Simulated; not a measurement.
# Simulated STM of Ni(100)-(3x1) missing row

Wanted: filled- and empty-state images of Ni(100)-(3x1) missing row.

Calculated with an electronic-structure code; plane-wave DFT, PBE-D3(BJ), built-in PAW, in the first sound run; inputs show where later runs differ.

## (1) Set-up

The cell holds 11 atoms: 11 Ni. Its edges and angles: a = 7.467 Å, b = 2.489 Å, c = 22.280 Å, α = 90.0°, β = 90.0°, γ = 90.0°. Vacuum lies along c.

As a file:

```cif
data_structure
_symmetry_space_group_name_H-M 'P 1'
_symmetry_Int_Tables_number 1
_cell_length_a 7.4670
_cell_length_b 2.4890
_cell_length_c 22.2800
_cell_angle_alpha 90.000
_cell_angle_beta 90.000
_cell_angle_gamma 90.000
_cell_volume 414.09
loop_
_atom_site_label
_atom_site_type_symbol
_atom_site_fract_x
_atom_site_fract_y
_atom_site_fract_z
_atom_site_occupancy
Ni1 Ni 0.16667 0.50000 0.38151 1
Ni2 Ni 0.50000 0.50000 0.38151 1
Ni3 Ni 0.83333 0.50000 0.38151 1
Ni4 Ni 0.00000 0.00000 0.46050 1
Ni5 Ni 0.33333 0.00000 0.46050 1
Ni6 Ni 0.66667 0.00000 0.46050 1
Ni7 Ni 0.16667 0.50000 0.53950 1
Ni8 Ni 0.50000 0.50000 0.53950 1
Ni9 Ni 0.83333 0.50000 0.53950 1
Ni10 Ni 0.00000 0.00000 0.61849 1
Ni11 Ni 0.33333 0.00000 0.61849 1
```

## (2) Relaxing the slab

The structure is relaxed first, because levels and dipoles at a surface follow the positions of the outer atoms.

File input.yaml:

```yaml
crystal:
  lattice:
    - [7.4670476093, 0.0, 0.0]
    - [0.0, 2.4890158698, 0.0]
    - [0.0, 0.0, 22.28]
  atoms:
    - { symbol: Ni, position: [0.16666667, 0.5, 0.381508079], spin: 0.7 }
    - { symbol: Ni, position: [0.5, 0.5, 0.381508079], spin: 0.7 }
    - { symbol: Ni, position: [0.83333333, 0.5, 0.381508079], spin: 0.7 }
    - { symbol: Ni, position: [0.0, 0.0, 0.460502693], spin: 0.7 }
    - { symbol: Ni, position: [0.33333333, 0.0, 0.460502693], spin: 0.7 }
    - { symbol: Ni, position: [0.66666667, 0.0, 0.460502693], spin: 0.7 }
    - { symbol: Ni, position: [0.16666667, 0.5, 0.539497307], spin: 0.7 }
    - { symbol: Ni, position: [0.5, 0.5, 0.539497307], spin: 0.7 }
    - { symbol: Ni, position: [0.83333333, 0.5, 0.539497307], spin: 0.7 }
    - { symbol: Ni, position: [0.0, 0.0, 0.618491921], spin: 0.7 }
    - { symbol: Ni, position: [0.33333333, 0.0, 0.618491921], spin: 0.7 }
magnetization:
  spin_polarized: true
kpoints:
  mp_grid: { grid: [4, 11, 1] }
hamiltonian:
  xc: pbe
  dispersion: d3bj
scf:
  occupations: { method: fermi_dirac, width: 0.1 }
  convergence: { dr2_threshold: 1.0e-08 }
efield:
  axis: 3
  dipole_correction: true
  ramp_position: 0.97
  ramp_width: 0.06
relax:
  f_tol: 0.015
  max_steps: 90
  constraints: [{ sites: [0, 1, 2, 3, 4, 5] }]
output:
  write_potential: true
  write_density: true
  volumetric_format: npy
```

Run with:

```bash
> dft run input.yaml --threads 4 --pin off --max-ram 12288MiB --backend cpu --events-out ev --progress --plain --runs-dir out
```

The runs that follow: images and spectra; another functional: hamiltonian.xc = "rpbe"; another functional; A changed input; the same run with other settings. Settings of the main run: cutoff 420 eV, 8×24×1 k-mesh, Fermi-Dirac occupations, smearing width 0.05 eV, collinear spin, surface Ni(100)-(3x1) missing row, biases (-0.3, -1, -2, 0.3, 1, 2) V, heights (3, 4.5) Å, PAW set soft 2, starting moments 0.7 0.7 0.7 0.7 0.7 0.7 0.7 0.7 0.7 0.7 0.7 μB.

**Question.** What will these runs give for the filled states, sample bias -0.3 V, setpoint the mean density at 4.5 Å; filled states, sample bias -1 V, setpoint the mean density at 3 Å; and empty states, sample bias +0.3 V, setpoint the mean density at 4.5 Å?

The bright spots lie over Ni or, by bias and height, over a site between the upper atoms in the filled states and over Ni or, by bias and height, over a site between the upper atoms in the empty states, with corrugations from 0.46 to 0.99 Å. Between 3 and 5 Å the density falls as exp(−2κz) with κ from 1.00 to 1.24 Å⁻¹, so the current drops by a factor of 7.4 to 12 per ångström. A spin-polarised tip changes the corrugation; over all biases run the largest change is from 0.48 to 0.53 Å.

* work function: 4.65 eV
* filled states, sample bias -0.3 V, setpoint the mean density at 3 Å: corrugation 0.86 Å, highest over Ni
* filled states, sample bias -0.3 V, setpoint the mean density at 4.5 Å: corrugation 0.46 Å, highest over Ni
* filled states, sample bias -1 V, setpoint the mean density at 3 Å: corrugation 0.99 Å, highest over Ni
* filled states, sample bias -1 V, setpoint the mean density at 4.5 Å: corrugation 0.60 Å, highest 1.2 Å off the nearest upper atom (Ni)
* filled states, sample bias -2 V, setpoint the mean density at 3 Å: corrugation 0.92 Å, highest 1.2 Å off the nearest upper atom (Ni)
* filled states, sample bias -2 V, setpoint the mean density at 4.5 Å: corrugation 0.59 Å, highest 1.2 Å off the nearest upper atom (Ni)
* empty states, sample bias +0.3 V, setpoint the mean density at 3 Å: corrugation 0.81 Å, highest over Ni
* empty states, sample bias +0.3 V, setpoint the mean density at 4.5 Å: corrugation 0.48 Å, highest 1.2 Å off the nearest upper atom (Ni)
* empty states, sample bias +1 V, setpoint the mean density at 3 Å: corrugation 0.88 Å, highest over Ni
* empty states, sample bias +1 V, setpoint the mean density at 4.5 Å: corrugation 0.52 Å, highest 1.2 Å off the nearest upper atom (Ni)
* empty states, sample bias +2 V, setpoint the mean density at 3 Å: corrugation 0.81 Å, highest over Ni
* empty states, sample bias +2 V, setpoint the mean density at 4.5 Å: corrugation 0.49 Å, highest 1.2 Å off the nearest upper atom (Ni)

The Tersoff-Hamann model takes an s-wave tip and leaves out forces between tip and sample. The in-plane cell was held at the value typed in, not relaxed. The magnetic order is the one reached from the typed start; other orders were not compared.

Wall times in the study that this comes from, which may hold more runs than are used here (Ni, 11 atoms, cutoff 420 eV), all on 4 threads of Arm Neoverse V1, shared host:

| run | level | k-mesh | wall time |
| --- | --- | --- | --- |
| relaxation of atoms | PBE-D3(BJ), spin-polarised | 4×11×1 | 6.5 min |
| SCF and DOS | PBE-D3(BJ), spin-polarised | 8×24×1 | 9.3 min |
| SCF | RPBE, spin-polarised | 8×24×1 | 9.2 min |
| SCF (altered settings) | PBE-D3(BJ), spin-polarised | 2×6×1 | 53 s |
| SCF (altered settings) | PBE-D3(BJ), spin-polarised | 12×36×1 | 18 min |

[Logs are printed without paths, hosts, clocks, repeated set-up lines and the standing remarks that a program may print on its own settings, such as how far it seeks lower states.]

[Hosts, paths, dates, database ids (printed as entryN), source tags and the programs' standing remarks are cut or masked in the printed files.]
